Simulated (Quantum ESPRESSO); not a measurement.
# Work-function anisotropy of W, part 3 of 6

Aim: the work function of the low-index faces of W, their order, and how far the functional matters.

Quantum ESPRESSO 7.5; plane-wave DFT, PBE, PseudoDojo norm-conserving pseudopotentials.

So far. Step 2 (Relaxing the ions of (110), PBE): The relaxation lowers the energy by 4 meV an atom. On the free atoms the largest force ends at 0.013 eV/Å. Step 6 (Electrostatic potential of (110)): On (110) the work function under LDA lies +0.27 eV from PBE's.

## 7. Relaxation with pw.x of (100), PBE

Level of this step: plane-wave DFT, PBE, GBRV ultrasoft pseudopotentials (Quantum ESPRESSO 7.5).

System of this step: W(100), 5 layers. The cell holds 5 atoms: 5 W. Cell: a = 3.160 Å, b = 3.160 Å, c = 22.320 Å, α = 90.0°, β = 90.0°, γ = 90.0°. It derives from W. Vacuum lies along c.

File 100.relax.in:

```
&control
  prefix = '100.relax'
  outdir = './out'
  pseudo_dir = './pseudo'
  nstep = 40
  forc_conv_thr = 0.001
  calculation = 'relax'
/
&system
  ibrav = 0
  nat = 5
  ntyp = 1
  ecutwfc = 40
  ecutrho = 200
  occupations = 'smearing'
  smearing = 'mv'
  degauss = 0.02
/
&electrons
  conv_thr = 1e-07
  mixing_beta = 0.4
  electron_maxstep = 120
  mixing_mode = 'local-TF'
/
&ions
/
ATOMIC_SPECIES
  W   183.8400  w_pbe_v1.2.uspp.F.UPF
CELL_PARAMETERS angstrom
  3.16000000000000 0.00000000000000 0.00000000000000
  0.00000000000000 3.16000000000000 0.00000000000000
  0.00000000000000 0.00000000000000 22.32000000000000
ATOMIC_POSITIONS crystal
  W   0.000000000000 0.000000000000 0.358422939068
  W   0.500000000000 0.500000000000 0.429211469534
  W   0.000000000000 0.000000000000 0.500000000000 0 0 0
  W   0.500000000000 0.500000000000 0.570788530466
  W   0.000000000000 0.000000000000 0.641577060932
K_POINTS automatic
  10 10 1 0 0 0
```

Started as:

```console
> OMP_NUM_THREADS=1 mpirun -n 4 pw.x -nk 4 -in 100.relax.in > 100.relax.out
```

Log:

```text
[banner, memory and clock lines left out]
Program PWSCF v.7.5 starts

          URL

     Message from routine setup:
     using ibrav=0 with symmetry is DISCOURAGED, use correct ibrav instead

     G-vector sticks info

     bravais-lattice index     =            0
     lattice parameter (alat)  =       5.9715  a.u.
     unit-cell volume          =    1504.0593 (a.u.)^3
     number of atoms/cell      =            5
     number of atomic types    =            1
     number of electrons       =        70.00
     number of Kohn-Sham states=           42
     kinetic-energy cutoff     =      40.0000  Ry
     charge density cutoff     =     200.0000  Ry
     scf convergence threshold =      1.0E-07
     mixing beta               =       0.4000
     number of iterations used =            8  local-TF  mixing
     energy convergence thresh.=      1.0E-04
     force convergence thresh. =      1.0E-03
     Exchange-correlation= SLA  PW   PBE  PBE
                           (   1   4   3   4   0   0   0)
     nstep                     =           40

     celldm(1)=   5.971535  celldm(2)=   0.000000  celldm(3)=   0.000000
     celldm(4)=   0.000000  celldm(5)=   0.000000  celldm(6)=   0.000000

     crystal axes: (cart. coord. in units of alat)
               a(1) = (   1.000000   0.000000   0.000000 )
               a(2) = (   0.000000   1.000000   0.000000 )
               a(3) = (   0.000000   0.000000   7.063291 )

     reciprocal axes: (cart. coord. in units 2 pi/alat)
               b(1) = (  1.000000  0.000000  0.000000 )
               b(2) = (  0.000000  1.000000  0.000000 )
               b(3) = (  0.000000  0.000000  0.141577 )

     PseudoPot. # 1 for W  read from file:
     ./pseudo/w_pbe_v1.2.uspp.F.UPF
     Pseudo is Ultrasoft + core correction, Zval = 14.0
     Generated by new atomic code, or converted to UPF format
     Using radial grid of  923 points,  8 beta functions with:
                l(1) =   0
                l(2) =   0
                l(3) =   0
                l(4) =   1
                l(5) =   1
                l(6) =   2
                l(7) =   2
                l(8) =   3
     Q(r) pseudized with  6 coefficients,  rinner =    1.350   1.350   1.350
                                                       1.350   1.350   1.350
                                                       1.350

     atomic species   valence    mass     pseudopotential
     W                14.00   183.84000     W ( 1.00)

     16 Sym. Ops., with inversion, found

   Cartesian axes

     site n.     atom                  positions (alat units)
         1        W      tau(   1) = (   0.0000000   0.0000000   2.5316456  )
         2        W      tau(   2) = (   0.5000000   0.5000000   3.0316456  )
         3        W      tau(   3) = (   0.0000000   0.0000000   3.5316456  )
         4        W      tau(   4) = (   0.5000000   0.5000000   4.0316456  )
         5        W      tau(   5) = (   0.0000000   0.0000000   4.5316456  )

     number of k points=    21  Marzari-Vanderbilt smearing, width (Ry)=  0.0200
                       cart. coord. in units 2pi/alat
        k(    1) = (   0.0000000   0.0000000   0.0000000), wk =   0.0200000
        k(    2) = (   0.0000000   0.1000000   0.0000000), wk =   0.0800000
        k(    3) = (   0.0000000   0.2000000   0.0000000), wk =   0.0800000
        k(    4) = (   0.0000000   0.3000000   0.0000000), wk =   0.0800000
        k(    5) = (   0.0000000   0.4000000   0.0000000), wk =   0.0800000
        k(    6) = (   0.0000000  -0.5000000   0.0000000), wk =   0.0400000
        k(    7) = (   0.1000000   0.1000000   0.0000000), wk =   0.0800000
        k(    8) = (   0.1000000   0.2000000   0.0000000), wk =   0.1600000
        k(    9) = (   0.1000000   0.3000000   0.0000000), wk =   0.1600000
        k(   10) = (   0.1000000   0.4000000   0.0000000), wk =   0.1600000
        k(   11) = (   0.1000000  -0.5000000   0.0000000), wk =   0.0800000
        k(   12) = (   0.2000000   0.2000000   0.0000000), wk =   0.0800000
        k(   13) = (   0.2000000   0.3000000   0.0000000), wk =   0.1600000
        k(   14) = (   0.2000000   0.4000000   0.0000000), wk =   0.1600000
        k(   15) = (   0.2000000  -0.5000000   0.0000000), wk =   0.0800000
        k(   16) = (   0.3000000   0.3000000   0.0000000), wk =   0.0800000
        k(   17) = (   0.3000000   0.4000000   0.0000000), wk =   0.1600000
        k(   18) = (   0.3000000  -0.5000000   0.0000000), wk =   0.0800000
        k(   19) = (   0.4000000   0.4000000   0.0000000), wk =   0.0800000
        k(   20) = (   0.4000000  -0.5000000   0.0000000), wk =   0.0800000
        k(   21) = (  -0.5000000  -0.5000000   0.0000000), wk =   0.0200000

     Dense  grid:    71885 G-vectors     FFT dimensions: (  27,  27, 192)

     Smooth grid:    51073 G-vectors     FFT dimensions: (  25,  25, 180)

     Initial potential from superposition of free atoms

     starting charge      69.4983, renormalised to      70.0000

     negative rho (up, down):  3.159E-01 0.000E+00
     Starting wfcs are   65 randomized atomic wfcs

     per-process dynamical memory:    76.5 Mb

     Self-consistent Calculation

     iteration #  1     ecut=    40.00 Ry     beta= 0.40
     Davidson diagonalization with overlap
     ethr =  1.00E-02,  avg # of iterations =  2.0

     negative rho (up, down):  3.151E-01 0.000E+00

     total energy              =    -795.37836422 Ry
     estimated scf accuracy    <       2.10920905 Ry

     iteration #  2     ecut=    40.00 Ry     beta= 0.40
     Davidson diagonalization with overlap
     ethr =  3.01E-03,  avg # of iterations =  1.0

     negative rho (up, down):  3.180E-01 0.000E+00

     total energy              =    -795.22012225 Ry
     estimated scf accuracy    <       0.91515716 Ry

     iteration #  3     ecut=    40.00 Ry     beta= 0.40
     Davidson diagonalization with overlap
     ethr =  1.31E-03,  avg # of iterations =  2.4

     negative rho (up, down):  3.237E-01 0.000E+00

     total energy              =    -795.28989204 Ry
     estimated scf accuracy    <       0.07371583 Ry

     iteration #  4     ecut=    40.00 Ry     beta= 0.40
     Davidson diagonalization with overlap
     ethr =  1.05E-04,  avg # of iterations =  2.7

     negative rho (up, down):  3.296E-01 0.000E+00

     total energy              =    -795.28950508 Ry
     estimated scf accuracy    <       0.07313417 Ry

     iteration #  5     ecut=    40.00 Ry     beta= 0.40
     Davidson diagonalization with overlap
     ethr =  1.04E-04,  avg # of iterations =  3.2

     negative rho (up, down):  3.268E-01 0.000E+00

[...]
1.3486   2.0354   2.3342   2.6329   3.0925   3.4590   3.6211   4.1956
     4.4287   5.0682   5.1898   5.5003   5.9643   6.6038   6.9607   7.0128
     7.4790   7.5022

          k = 0.1000-0.5000 0.0000 (  6408 PWs)   bands (ev):

   -68.6949 -68.4472 -68.4471 -68.3907 -68.3876 -33.4512 -33.3487 -33.2102
   -33.0486 -32.9511 -32.8087 -32.7552 -32.5715 -32.5459 -32.5439 -32.4929
   -32.3312 -32.2597 -32.2229 -32.1650  -0.2429  -0.1284   0.4188   1.1974
     1.2819   2.2456   2.4306   2.5990   2.8267   3.3018   3.8160   3.9592
     4.8288   5.1790   5.5697   5.6528   5.9433   6.7399   7.0696   7.1137
     7.4841   7.6616

          k = 0.2000 0.2000 0.0000 (  6437 PWs)   bands (ev):

   -68.7067 -68.4830 -68.4800 -68.3589 -68.3565 -33.2617 -33.1977 -33.1633
   -32.9792 -32.9676 -32.9657 -32.7445 -32.7254 -32.6758 -32.4260 -32.3696
   -32.2489 -32.2321 -32.2194 -32.1722  -1.7780  -0.2820   1.0589   1.2960
     1.3327   1.8030   1.9453   2.6728   2.8341   3.0678   3.0913   3.6685
     4.0677   5.1318   5.1360   5.3002   5.5890   6.2853   6.6714   7.2909
     7.4844   7.5741

          k = 0.2000 0.3000 0.0000 (  6420 PWs)   bands (ev):

   -68.7000 -68.4677 -68.4666 -68.3686 -68.3683 -33.3098 -33.2663 -33.1623
   -33.0390 -33.0134 -32.9287 -32.7864 -32.6900 -32.6830 -32.4502 -32.3930
   -32.2710 -32.2230 -32.2207 -32.1935  -0.9905   0.2545   1.1648   1.4759
     1.6861   1.8378   2.2706   2.6491   2.8230   2.8352   3.2286   3.4436
     3.7999   5.0300   5.1226   5.2056   5.6689   6.4563   6.8572   7.2795
     7.7672   7.7922

          k = 0.2000 0.4000 0.0000 (  6424 PWs)   bands (ev):

   -68.6946 -68.4523 -68.4522 -68.3815 -68.3796 -33.3695 -33.3012 -33.2169
   -33.0682 -33.0507 -32.8284 -32.8276 -32.6885 -32.6461 -32.5006 -32.4207
   -32.2559 -32.2358 -32.2261 -32.2209  -0.2029   0.4119   0.9332   1.3656
     1.5897   2.0921   2.3165   2.5253   2.9181   3.0401   3.1220   3.9766
     4.4318   4.8896   5.3728   5.5761   5.6084   6.8260   7.0755   7.1478
     7.6341   7.6666

          k = 0.2000-0.5000 0.0000 (  6480 PWs)   bands (ev):

   -68.6926 -68.4449 -68.4449 -68.3883 -68.3853 -33.3941 -33.2990 -33.2617
   -33.0769 -33.0677 -32.8377 -32.7641 -32.6513 -32.6331 -32.6035 -32.3948
   -32.2637 -32.2469 -32.2318 -32.2218   0.2666   0.4019   0.6981   1.2129
     1.5478   2.2343   2.3048   2.4488   2.7359   3.1359   3.4473   4.1948
     4.4952   5.1674   5.4888   5.6303   5.9703   6.9765   7.0054   7.3344
     7.5435   7.6669

          k = 0.3000 0.3000 0.0000 (  6472 PWs)   bands (ev):

   -68.6952 -68.4569 -68.4564 -68.3750 -68.3739 -33.3112 -33.2774 -33.1762
   -33.1054 -33.0694 -32.9433 -32.7898 -32.7441 -32.7030 -32.4400 -32.4193
   -32.2735 -32.2504 -32.2349 -32.1820  -0.4509   1.0216   1.1676   1.6853
     1.7343   2.2925   2.5756   2.6833   2.6853   2.7574   2.8569   3.1694
     3.5846   5.0831   5.3860   5.4258   5.4294   6.6028   6.9382   7.6921
     7.9829   8.0285

          k = 0.3000 0.4000 0.0000 (  6467 PWs)   bands (ev):

   -68.6913 -68.4466 -68.4465 -68.3820 -68.3796 -33.3484 -33.2951 -33.2641
   -33.1016 -33.0845 -32.8874 -32.8321 -32.7262 -32.7062 -32.5330 -32.4000
   -32.2712 -32.2647 -32.2344 -32.1984  -0.0370   0.7744   1.2411   1.5771
     1.7739   2.4048   2.4336   2.6251   2.8384   2.8619   3.3706   3.4334
     3.9434   5.2292   5.4655   5.8833   6.0343   6.8980   7.1667   7.5719
     7.9662   8.1695

          k = 0.3000-0.5000 0.0000 (  6488 PWs)   bands (ev):

   -68.6898 -68.4422 -68.4421 -68.3854 -68.3823 -33.3407 -33.3257 -33.3120
   -33.1124 -33.0734 -32.8465 -32.8340 -32.7103 -32.7045 -32.5983 -32.4040
   -32.2604 -32.2526 -32.2417 -32.2193   0.1834   0.5261   1.2080   1.4886
     1.7727   2.2815   2.4382   2.5006   2.9239   3.2411   3.2902   3.7641
     4.3029   5.1798   5.5437   6.3065   6.5401   7.0597   7.3027   7.5860
     7.9200   8.0809

          k = 0.4000 0.4000 0.0000 (  6484 PWs)   bands (ev):

   -68.6885 -68.4418 -68.4417 -68.3827 -68.3798 -33.4018 -33.3544 -33.2378
   -33.1503 -32.9981 -32.9245 -32.8408 -32.7595 -32.7084 -32.5513 -32.4782
   -32.2930 -32.2548 -32.2358 -32.1896  -0.0528   0.3932   1.4252   1.7709
     2.0591   2.1463   2.5533   2.7384   2.8581   3.0824   3.4104   3.6367
     3.9570   6.1171   6.3627   6.3742   6.3778   7.1807   7.3146   7.8300
     8.2201   8.4415

          k = 0.4000-0.5000 0.0000 (  6480 PWs)   bands (ev):

   -68.6875 -68.4399 -68.4398 -68.3830 -68.3799 -33.4095 -33.4042 -33.2264
   -33.1608 -32.9505 -32.9338 -32.8528 -32.7525 -32.7073 -32.5606 -32.5329
   -32.2867 -32.2783 -32.2100 -32.1982  -0.0601   0.2296   1.4246   1.6850
     2.1169   2.3736   2.3767   2.4653   2.9365   3.2508   3.3067   4.0761
     4.1839   6.4108   6.5211   6.8963   7.2432   7.2868   7.4028   7.9693
     8.1584   8.4441

          k =-0.5000-0.5000 0.0000 (  6440 PWs)   bands (ev):

   -68.6866 -68.4391 -68.4389 -68.3821 -68.3790 -33.4362 -33.4362 -33.1811
   -33.1811 -32.9836 -32.8599 -32.8599 -32.7603 -32.7058 -32.6250 -32.5359
   -32.2999 -32.2999 -32.1916 -32.1916  -0.1572   0.1116   1.4271   1.9419
     1.9419   2.0560   2.5427   2.5427   2.9746   3.2077   3.2077   4.4408
     4.4408   7.1821   7.1821   7.2815   7.4308   7.8069   7.8069   8.0852
     8.2045   8.5234

     the Fermi energy is     5.4482 ev

!    total energy              =    -795.31110314 Ry
     estimated scf accuracy    <          1.1E-09 Ry
     smearing contrib. (-TS)   =      -0.00019764 Ry
     internal energy E=F+TS    =    -795.31090549 Ry

     The total energy is F=E-TS. E is the sum of the following terms:
     one-electron contribution =   -5255.61197151 Ry
     hartree contribution      =    2626.54048300 Ry
     xc contribution           =    -205.91804440 Ry
     ewald contribution        =    2039.67862742 Ry

     convergence has been achieved in  12 iterations

     negative rho (up, down):  3.331E-01 0.000E+00

     Forces acting on atoms (cartesian axes, Ry/au):

     atom    1 type  1   force =     0.00000000    0.00000000    0.00120667
     atom    2 type  1   force =     0.00000000    0.00000000    0.00112168
     atom    3 type  1   force =     0.00000000    0.00000000    0.00000000
     atom    4 type  1   force =     0.00000000    0.00000000   -0.00112168
     atom    5 type  1   force =     0.00000000    0.00000000   -0.00120667

     Total force =     0.002330     Total SCF correction =     0.000229
     Energy error            =      1.4E-04 Ry
     Gradient error          =      1.2E-03 Ry/Bohr

     number of scf cycles    =   7
     number of bfgs steps    =   6

     energy             old  =    -795.3109600881 Ry
     energy             new  =    -795.3111031387 Ry

     CASE: energy            _new < energy            _old

     new trust radius        =       0.0097965507 bohr
     new conv_thr            =       0.0000000012 Ry

ATOMIC_POSITIONS (crystal)
W                0.0000000000        0.0000000000        0.3625556461
W                0.5000000000        0.5000000000        0.4272422647
W                0.0000000000        0.0000000000        0.5000000000    0   0   0
W                0.5000000000        0.5000000000        0.5727577353
W                0.0000000000        0.0000000000        0.6374443539

     XML data file
     NEW-OLD atomic charge density approx. for the potential

     negative rho (up, down):  3.333E-01 0.000E+00

     per-process dynamical memory:    99.5 Mb

     Self-consistent Calculation

     iteration #  1     ecut=    40.00 Ry     beta= 0.40
     Davidson diagonalization with overlap
     ethr =  1.00E-06,  avg # of iterations =  4.5

     negative rho (up, down):  3.334E-01 0.000E+00

     total energy              =    -795.31111709 Ry
     estimated scf accuracy    <       0.00051782 Ry

     iteration #  2     ecut=    40.00 Ry     beta= 0.40
     Davidson diagonalization with overlap
     ethr =  7.40E-07,  avg # of iterations =  1.0

     negative rho (up, down):  3.334E-01 0.000E+00

     total energy              =    -795.31111138 Ry
     estimated scf accuracy    <       0.00014098 Ry

     iteration
```

Wall time 4.5 min (4 MPI ranks of Arm Neoverse V2, shared host); peak memory 0.89 GiB.

Relaxation path:

```tsv
step	energy less that of the first step (eV)	largest force (eV/Å)
1	0.0000	1.6646
2	-0.1453	0.8236
3	-0.1969	0.2125
4	-0.1993	0.1620
5	-0.2015	0.1289
6	-0.2038	0.0883
7	-0.2058	0.0310
8	-0.2060	0.0008
```

The atoms that moved most (Å):

```tsv
atom	dx	dy	dz	length
W5	0.000	0.000	-0.092	0.092
W1	0.000	0.000	0.092	0.092
W4	0.000	0.000	0.044	0.044
W2	0.000	0.000	-0.044	0.044
```

The relaxation lowers the energy by 41 meV an atom. On the free atoms the largest force ends at 0.001 eV/Å.

Read from the output:

- free energy: -10820.7591 eV
- Fermi energy: 5.448 eV

(Part 3 of 6 ends here.)

[Logs are printed without paths, hosts, clocks, repeated set-up lines and the standing remarks that a program may print on its own settings, such as how far it seeks lower states.]

[Hosts, paths, dates, database ids (printed as entryN), source tags and the programs' standing remarks are cut or masked in the printed files.]

[Maps of the electrostatic potential energy from the unnamed code leave out the sawtooth potential of an applied field or a dipole correction, so their vacuum need not be flat; planar profiles and work functions include it.]
